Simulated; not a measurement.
# Simulated STM of Ag(110)-(1x3) missing row

Aim: Tersoff-Hamann images and vacuum spectra of Ag(110)-(1x3) missing row.

Main program and level: unnamed code; plane-wave DFT, LDA, built-in PAW, in the first sound run; inputs show where later runs differ.

Report form: the programs' logs are mostly left out.

### 1. The structure

The cell holds 14 atoms: 14 Ag. Its edges and angles: a = 12.270 Å, b = 2.892 Å, c = 22.784 Å, α = 90.0°, β = 90.0°, γ = 90.0°. Vacuum lies along c.

### 2. Relaxing the slab

The structure is relaxed first, because levels and dipoles at a surface follow the positions of the outer atoms.

Contents of input.yaml:

```yaml
crystal:
  lattice:
    - [12.27, 0.0, 0.0]
    - [0.0, 2.8920667351, 0.0]
    - [0.0, 0.0, 22.7841334701]
  atoms:
    - { symbol: Ag, position: [0.0, 0.0, 0.3730666348] }
    - { symbol: Ag, position: [0.33333333, 0.0, 0.3730666348] }
    - { symbol: Ag, position: [0.66666667, 0.0, 0.3730666348] }
    - { symbol: Ag, position: [0.16666667, 0.5, 0.4365333174] }
    - { symbol: Ag, position: [0.5, 0.5, 0.4365333174] }
    - { symbol: Ag, position: [0.83333333, 0.5, 0.4365333174] }
    - { symbol: Ag, position: [0.0, 0.0, 0.5] }
    - { symbol: Ag, position: [0.33333333, 0.0, 0.5] }
    - { symbol: Ag, position: [0.66666667, 0.0, 0.5] }
    - { symbol: Ag, position: [0.16666667, 0.5, 0.5634666826] }
    - { symbol: Ag, position: [0.5, 0.5, 0.5634666826] }
    - { symbol: Ag, position: [0.83333333, 0.5, 0.5634666826] }
    - { symbol: Ag, position: [0.0, 0.0, 0.6269333652] }
    - { symbol: Ag, position: [0.33333333, 0.0, 0.6269333652] }
kpoints:
  mp_grid: { grid: [3, 10, 1] }
hamiltonian:
  xc: lda
scf:
  occupations: { method: fermi_dirac, width: 0.1 }
  convergence: { dr2_threshold: 1.0e-08 }
efield:
  axis: 3
  dipole_correction: true
  ramp_position: 0.97
  ramp_width: 0.06
relax:
  f_tol: 0.015
  max_steps: 90
  constraints: [{ sites: [0, 1, 2, 3, 4, 5] }]
output:
  write_potential: true
  write_density: true
  volumetric_format: npy
```

On the command line:

```console
$ dft run input.yaml --threads 4 --pin off --max-ram 6144MiB --backend cpu --events-out ev --progress --plain --runs-dir out
```

Run time: 6.7 min. Hardware: 4 threads of Arm Neoverse N1, shared host; peak memory 2.8 GiB; 26 min of CPU time.

Step by step:

```csv
step,energy less that of the first step (eV),largest force component (eV/Å)
1,0.0000,0.7935
2,-0.2594,0.2552
3,-0.3228,0.0723
4,-0.3257,0.0158
5,-0.3258,0.0014
```

The run keeps the 4 symmetry operations that it works with, so distortions that break them were not tested.

The atoms that moved most (Å):

```csv
atom,dx,dy,dz,length
Ag14,0.009,0.000,-0.336,0.336
Ag13,-0.009,0.000,-0.336,0.336
Ag12,0.014,0.000,-0.149,0.149
Ag11,-0.014,0.000,-0.149,0.149
Ag7,0.018,0.000,-0.139,0.140
Ag8,-0.018,0.000,-0.139,0.140
Ag10,0.000,0.000,-0.085,0.085
```

This step gave:

```
energy at zero smearing        : -104407.6748 eV
work function, upper face      : 4.715 eV
work function, lower face      : 4.579 eV
dipole along the normal        : -0.02669 e·Å
step between the vacuum levels : 0.1361 eV
```

The relaxation took 5 steps and lowered the energy by 0.33 eV; the largest force on the free atoms ends at 0.0014 eV/Å.

The work function of the upper face is 4.71 eV.

### 3. Band densities for the images

This step: plane-wave DFT, LDA, built-in PAW; Tersoff-Hamann images.

In the Tersoff-Hamann model the current follows the density of the states between the Fermi level and the bias, at the tip's place. That density is a faint tail, so the mesh is dense, empty bands are added and converged tightly, and narrow windows give the spectrum.

Contents of input.yaml:

```yaml
crystal:
  lattice:
    - [12.27, 0.0, 0.0]
    - [0.0, 2.8920667351, 0.0]
    - [0.0, 0.0, 22.7841334701]
  atoms:
    - { symbol: Ag, position: [1.7e-09, 0.0, 0.3730666348] }
    - { symbol: Ag, position: [0.3333333317, 0.0, 0.3730666348] }
    - { symbol: Ag, position: [0.6666666667, 0.0, 0.3730666348] }
    - { symbol: Ag, position: [0.1666666667, 0.5, 0.4365333174] }
    - { symbol: Ag, position: [0.5000000017, 0.5, 0.4365333174] }
    - { symbol: Ag, position: [0.8333333317, 0.5, 0.4365333174] }
    - { symbol: Ag, position: [0.0014280862, 0.0, 0.493908479] }
    - { symbol: Ag, position: [0.3319052471, 0.0, 0.493908479] }
    - { symbol: Ag, position: [0.6666666667, 0.0, 0.4997975507] }
    - { symbol: Ag, position: [0.1666666667, 0.5, 0.5597357252] }
    - { symbol: Ag, position: [0.4988606568, 0.5, 0.5569422535] }
    - { symbol: Ag, position: [0.8344726766, 0.5, 0.5569422535] }
    - { symbol: Ag, position: [-0.0007118696, 0.0, 0.6121769869] }
    - { symbol: Ag, position: [0.334045203, 0.0, 0.6121769869] }
kpoints:
  mp_grid: { grid: [6, 20, 1] }
hamiltonian:
  xc: lda
scf:
  occupations: { method: fermi_dirac, width: 0.05 }
  convergence: { dr2_threshold: 1.0e-09 }
  n_extra_bands: 28
efield:
  axis: 3
  dipole_correction: true
  ramp_position: 0.97
  ramp_width: 0.06
output:
  band_densities:
    - { e_range: [-0.05, 0] }
    - { e_range: [-0.4, 0] }
    - { e_range: [-1.2, 0] }
    - { e_range: [0, 0.05] }
    - { e_range: [0, 0.4] }
    - { e_range: [0, 1.2] }
    - { e_range: [-2.0, -1.8] }
    - { e_range: [-1.8, -1.6] }
    - { e_range: [-1.6, -1.4] }
    - { e_range: [-1.4, -1.2] }
    - { e_range: [-1.2, -1.0] }
    - { e_range: [-1.0, -0.8] }
    - { e_range: [-0.8, -0.6] }
    - { e_range: [-0.6, -0.4] }
    - { e_range: [-0.4, -0.2] }
    - { e_range: [-0.2, 0.0] }
    - { e_range: [0.0, 0.2] }
    - { e_range: [0.2, 0.4] }
    - { e_range: [0.4, 0.6] }
    - { e_range: [0.6, 0.8] }
    - { e_range: [0.8, 1.0] }
    - { e_range: [1.0, 1.2] }
    - { e_range: [1.2, 1.4] }
    - { e_range: [1.4, 1.6] }
    - { e_range: [1.6, 1.8] }
    - { e_range: [1.8, 2.0] }
  band_residual_tolerance: 0.0001
  dos: { projected: true, e_range: [-5, 4] }
  write_potential: true
  write_density: true
  volumetric_format: npy
```

Wall time 7.4 min (4 threads); peak memory 4.8 GiB; 29 min of CPU time.

This step gave:

```yaml
energy_at_zero_smearing: -104407.7116 eV
work_function_upper_face: 4.719 eV
work_function_lower_face: 4.586 eV
dipole_along_the_normal: -0.02618 e·Å
decay_constant_at_minus_0p05_v: 1.211 Å⁻¹
decay_constant_at_minus_0p4_v: 1.212 Å⁻¹
decay_constant_at_minus_1p2_v: 1.221 Å⁻¹
decay_constant_at_plus_0p05_v: 1.226 Å⁻¹
decay_constant_at_plus_0p4_v: 1.213 Å⁻¹
decay_constant_at_plus_1p2_v: 1.036 Å⁻¹
step_between_the_vacuum_levels: 0.1335 eV
```

Tip height over the top atom over a1 and a2. Constant current at the density 6.811e-08 e/Å^3, sample bias +0.05 V.

Values in Å, 12 rows by 16 columns, each cell a mean:
```
5.11 4.98 4.85 4.86 5.00 5.13 5.18 5.14 4.99 4.75 4.53 4.56 4.79 5.01 5.15 5.18
5.11 4.97 4.85 4.86 5.00 5.13 5.18 5.14 4.99 4.75 4.53 4.56 4.79 5.01 5.15 5.18
5.11 4.97 4.85 4.86 5.00 5.13 5.18 5.14 4.99 4.75 4.53 4.56 4.79 5.01 5.15 5.18
5.11 4.97 4.85 4.86 4.99 5.13 5.18 5.14 4.99 4.75 4.53 4.56 4.79 5.01 5.15 5.18
5.11 4.97 4.85 4.86 4.99 5.12 5.18 5.14 4.99 4.75 4.53 4.56 4.79 5.01 5.15 5.18
5.11 4.97 4.85 4.86 4.99 5.12 5.18 5.14 4.99 4.75 4.53 4.56 4.79 5.01 5.15 5.18
5.11 4.97 4.85 4.86 4.99 5.12 5.18 5.14 4.99 4.75 4.53 4.56 4.79 5.01 5.15 5.18
5.11 4.97 4.85 4.86 4.99 5.13 5.18 5.14 4.99 4.75 4.53 4.56 4.79 5.01 5.15 5.18
5.11 4.97 4.85 4.86 5.00 5.13 5.18 5.14 4.99 4.75 4.53 4.56 4.79 5.01 5.15 5.18
5.11 4.97 4.85 4.86 5.00 5.13 5.18 5.14 4.99 4.75 4.53 4.56 4.79 5.01 5.15 5.18
5.11 4.98 4.85 4.86 5.00 5.13 5.18 5.14 4.99 4.75 4.53 4.56 4.79 5.01 5.15 5.18
5.11 4.98 4.85 4.86 5.00 5.13 5.18 5.14 4.99 4.75 4.53 4.56 4.79 5.01 5.15 5.18
```
Columns: a1 from 0 to 0.967; rows upwards: a2 from 0 to 0.95.

Tip height over the top atom over a1 and a2. Constant current at the density 1.642e-05 e/Å^3, sample bias -0.05 V.

Ten even steps from '_' (1.77 Å) to '@' (3.31 Å):
```
@@@@@@%%%%##%%%%@@@@@@@@@@%%##**==::..______..::==**##%%@@@@
@@@@@@%%%%##%%%%@@@@@@@@@@%%##**==::..______..::==**##%%@@@@
@@@@@@%%%%##%%%%@@@@@@@@@@%%##**==::..______..::==**##%%@@@@
@@@@@@%%######%%@@@@@@@@@@%%##**==::..______..::==**##%%@@@@
@@@@@@%%######%%@@@@@@@@@@%%##**==::..______..::==**##%%@@@@
@@@@@@%%######%%@@@@@@@@@@%%##++==::..______..::==++##%%@@@@
@@@@@@%%######%%@@@@@@@@@@%%##++==::..______..::==++##%%@@@@
@@@@@@%%######%%@@@@@@@@@@%%##++==::..______..::==++##%%@@@@
@@@@@@%%######%%@@@@@@@@@@%%##++==::..______..::==++##%%@@@@
@@@@@@%%######%%@@@@@@@@@@%%##++==::..______..::==++##%%@@@@
@@@@@@%%######%%@@@@@@@@@@%%##++==::..______..::==++##%%@@@@
@@@@@@%%######%%@@@@@@@@@@%%##++==::..______..::==++##%%@@@@
@@@@@@%%######%%@@@@@@@@@@%%##++==::..______..::==++##%%@@@@
@@@@@@%%######%%@@@@@@@@@@%%##++==::..______..::==++##%%@@@@
@@@@@@%%######%%@@@@@@@@@@%%##**==::..______..::==**##%%@@@@
@@@@@@%%######%%@@@@@@@@@@%%##**==::..______..::==**##%%@@@@
@@@@@@%%%%##%%%%@@@@@@@@@@%%##**==::..______..::==**##%%@@@@
@@@@@@%%%%##%%%%@@@@@@@@@@%%##**==::..______..::==**##%%@@@@
@@@@@@%%%%##%%%%@@@@@@@@@@%%##**==::..______..::==**##%%@@@@
@@@@@@%%%%##%%%%@@@@@@@@@@%%##**==::..______..::==**##%%@@@@
```
Columns: a1 from 0 to 0.967; rows upwards: a2 from 0 to 0.95.

Tip height over the top atom over a1 and a2. Constant current at the density 1.300e-07 e/Å^3, sample bias -0.05 V.

Ten even steps from '_' (4.17 Å) to '@' (5.20 Å):
```
@@@@@@@@%%%%%%@@@@@@@@@@@@%%##**++--..______..--++**##%%@@@@
@@@@@@@@%%%%%%@@@@@@@@@@@@%%##**++--..______..--++**##%%@@@@
@@@@@@@@%%%%%%@@@@@@@@@@@@%%##**++--..______..--++**##%%@@@@
@@@@@@@@%%%%%%@@@@@@@@@@@@%%##**++--..______..--++**##%%@@@@
@@@@@@@@%%%%%%@@@@@@@@@@@@%%##**++--..______..--++**##%%@@@@
@@@@@@@@%%%%%%@@@@@@@@@@@@%%##**++--..______..--++**##%%@@@@
@@@@@@@@%%%%%%@@@@@@@@@@@@%%##**++--..______..--++**##%%@@@@
@@@@@@@@%%%%%%@@@@@@@@@@@@%%##**==--..______..--==**##%%@@@@
@@@@@@@@%%%%%%@@@@@@@@@@@@%%##**==--..______..--==**##%%@@@@
@@@@@@@@%%%%%%@@@@@@@@@@@@%%##**==--..______..--==**##%%@@@@
@@@@@@@@%%%%%%@@@@@@@@@@@@%%##**==--..______..--==**##%%@@@@
@@@@@@@@%%%%%%@@@@@@@@@@@@%%##**==--..______..--==**##%%@@@@
@@@@@@@@%%%%%%@@@@@@@@@@@@%%##**++--..______..--++**##%%@@@@
@@@@@@@@%%%%%%@@@@@@@@@@@@%%##**++--..______..--++**##%%@@@@
@@@@@@@@%%%%%%@@@@@@@@@@@@%%##**++--..______..--++**##%%@@@@
@@@@@@@@%%%%%%@@@@@@@@@@@@%%##**++--..______..--++**##%%@@@@
@@@@@@@@%%%%%%@@@@@@@@@@@@%%##**++--..______..--++**##%%@@@@
@@@@@@@@%%%%%%@@@@@@@@@@@@%%##**++--..______..--++**##%%@@@@
@@@@@@@@%%%%%%@@@@@@@@@@@@%%##**++--..______..--++**##%%@@@@
@@@@@@@@%%%%%%@@@@@@@@@@@@%%##**++--..______..--++**##%%@@@@
```
Columns: a1 from 0 to 0.967; rows upwards: a2 from 0 to 0.95.

Tip height over the top atom over a1 and a2. Constant current at the density 4.978e-07 e/Å^3, sample bias -0.4 V.

Values in Å, 12 rows by 16 columns, each cell a mean:
```
5.15 5.07 4.98 4.99 5.08 5.16 5.16 5.07 4.90 4.67 4.50 4.51 4.70 4.92 5.09 5.16
5.15 5.07 4.98 4.99 5.08 5.16 5.16 5.07 4.90 4.67 4.50 4.51 4.70 4.92 5.08 5.16
5.15 5.07 4.98 4.99 5.08 5.16 5.16 5.07 4.89 4.67 4.50 4.51 4.70 4.92 5.08 5.16
5.15 5.06 4.97 4.98 5.08 5.15 5.16 5.07 4.89 4.67 4.50 4.51 4.70 4.92 5.08 5.16
5.15 5.06 4.97 4.98 5.08 5.15 5.16 5.07 4.89 4.67 4.50 4.51 4.70 4.92 5.08 5.16
5.15 5.06 4.97 4.98 5.08 5.15 5.15 5.07 4.89 4.67 4.50 4.51 4.70 4.92 5.08 5.16
5.15 5.06 4.97 4.98 5.08 5.15 5.15 5.07 4.89 4.67 4.50 4.51 4.70 4.92 5.08 5.16
5.15 5.06 4.97 4.98 5.08 5.15 5.16 5.07 4.89 4.67 4.50 4.51 4.70 4.92 5.08 5.16
5.15 5.06 4.98 4.99 5.08 5.15 5.16 5.07 4.89 4.67 4.50 4.51 4.70 4.92 5.08 5.16
5.15 5.07 4.98 4.99 5.08 5.16 5.16 5.07 4.89 4.67 4.50 4.51 4.70 4.92 5.08 5.16
5.15 5.07 4.98 4.99 5.08 5.16 5.16 5.07 4.90 4.67 4.50 4.51 4.70 4.92 5.08 5.16
5.15 5.07 4.98 4.99 5.08 5.16 5.16 5.07 4.90 4.67 4.50 4.51 4.70 4.92 5.09 5.16
```
Columns: a1 from 0 to 0.967; rows upwards: a2 from 0 to 0.95.

Density over a1 and a2. Constant height 5 Å over the top atom, sample bias +0.05 V.

Ten even steps from '_' (0.22 × 1e-7 e/Å³) to '@' (1.08 × 1e-7 e/Å³):
```
%%##++--::::::--++##%%@@@@@@##**==::..______..::==**##@@@@@@
%%##++--::::::--++##%%@@@@@@##**==::..______..::==**##@@@@@@
%%##++--::::::--++##%%@@@@@@##**==::..______..::==**##@@@@@@
%%##++--::::::--++##%%@@@@@@##**==::..______..::==**##@@@@@@
%%##++--::::::--++##%%@@@@@@##**==::..______..::==**##@@@@@@
%%##++--::::::--++##%%@@@@@@##**==::..______..::==**##@@@@@@
%%##++--::::::--++##%%@@@@@@##**==::..______..::==**##@@@@@@
%%##++--::::::--++##%%@@@@@@##**==::..______..::==**##@@@@@@
%%##++--::::::--++##%%@@@@@@##**==::..______..::==**##@@@@@@
%%##++--::::::--++##%%@@@@@@##**==::..______..::==**##@@@@@@
%%##++--::::::--++##%%@@@@@@##**==::..______..::==**##@@@@@@
%%##++--::::::--++##%%@@@@@@##**==::..______..::==**##@@@@@@
%%##++--::::::--++##%%@@@@@@##**==::..______..::==**##@@@@@@
%%##++--::::::--++##%%@@@@@@##**==::..______..::==**##@@@@@@
%%##++--::::::--++##%%@@@@@@##**==::..______..::==**##@@@@@@
%%##++--::::::--++##%%@@@@@@##**==::..______..::==**##@@@@@@
%%##++--::::::--++##%%@@@@@@##**==::..______..::==**##@@@@@@
%%##++--::::::--++##%%@@@@@@##**==::..______..::==**##@@@@@@
%%##++--::::::--++##%%@@@@@@##**==::..______..::==**##@@@@@@
%%##++--::::::--++##%%@@@@@@##**==::..______..::==**##@@@@@@
```
Columns: a1 from 0 to 0.967; rows upwards: a2 from 0 to 0.95.

Table of local density of states 4 A over the top atom by energy, zero at the Fermi level; values in e/(Å³ eV):

```csv
energy (eV),mean over the cell,over Ag (atom 13)
-1.90,1.2e-6,2.1e-6
-1.70,1.3e-6,2.4e-6
-1.50,1.4e-6,2.8e-6
-1.30,6.2e-6,1.2e-5
-1.10,1.6e-5,2.9e-5
-0.90,1.4e-5,2.5e-5
-0.70,1.3e-5,2.3e-5
-0.50,1.5e-5,2.7e-5
-0.30,1.2e-5,2.0e-5
-0.10,1.7e-5,2.8e-5
-0.03,3.0e-5,5.7e-5
0.03,1.6e-5,2.5e-5
0.10,1.2e-5,1.7e-5
0.30,1.1e-5,1.9e-5
0.50,1.3e-5,2.0e-5
0.70,1.2e-5,1.9e-5
0.90,1.7e-5,2.7e-5
1.10,1.2e-4,2.0e-4
1.30,1.1e-4,2.0e-4
1.50,9.0e-5,1.6e-4
1.70,1.5e-4,2.7e-4
1.90,1.8e-4,3.3e-4
```

States from 0 to 0.4 eV. The planar mean of the window's density by height over the top atom:

```csv
height over the top atom (Å),planar mean of the window's density (e/Å³)
1.50,0.00134
1.75,8.3e-4
2.00,4.9e-4
2.25,2.9e-4
2.50,1.6e-4
2.75,9.2e-5
3.00,5.2e-5
3.25,2.9e-5
3.50,1.6e-5
3.75,8.6e-6
4.00,4.7e-6
4.25,2.5e-6
4.50,1.4e-6
4.75,7.5e-7
5.00,4.0e-7
5.25,2.2e-7
5.50,1.2e-7
5.75,6.4e-8
6.00,3.5e-8
6.25,1.9e-8
6.50,1.0e-8
6.75,5.7e-9
7.00,3.1e-9
```

Projected DOS per atom over height of the atomic layer and energy from the Fermi level. Layers: Ag3 Ag3 Ag3 Ag3 Ag2 from below.

Ten even steps from '_' (0.05 states/eV) to '@' (4.72 states/eV), each cell a mean:
```
__________
__________
__________
__________
__________
__________
__________
__________
__________
__________
__________
__________
__________
__________
__________
__________
========++
@@%%++%%%%
@@==++**%%
%%--++==##
%%****##**
++##++****
```
Columns: height of the atomic layer (Å) from 8.5 to 13.9 (not evenly spaced); rows upwards: energy from the Fermi level (eV) from -4.97 to 3.92.

(Part 1 of 2 ends here.)

[Logs are printed without paths, hosts, clocks, repeated set-up lines and the standing remarks that a program may print on its own settings, such as how far it seeks lower states.]

[Hosts, paths, dates, database ids (printed as entryN), source tags and the programs' standing remarks are cut or masked in the printed files.]
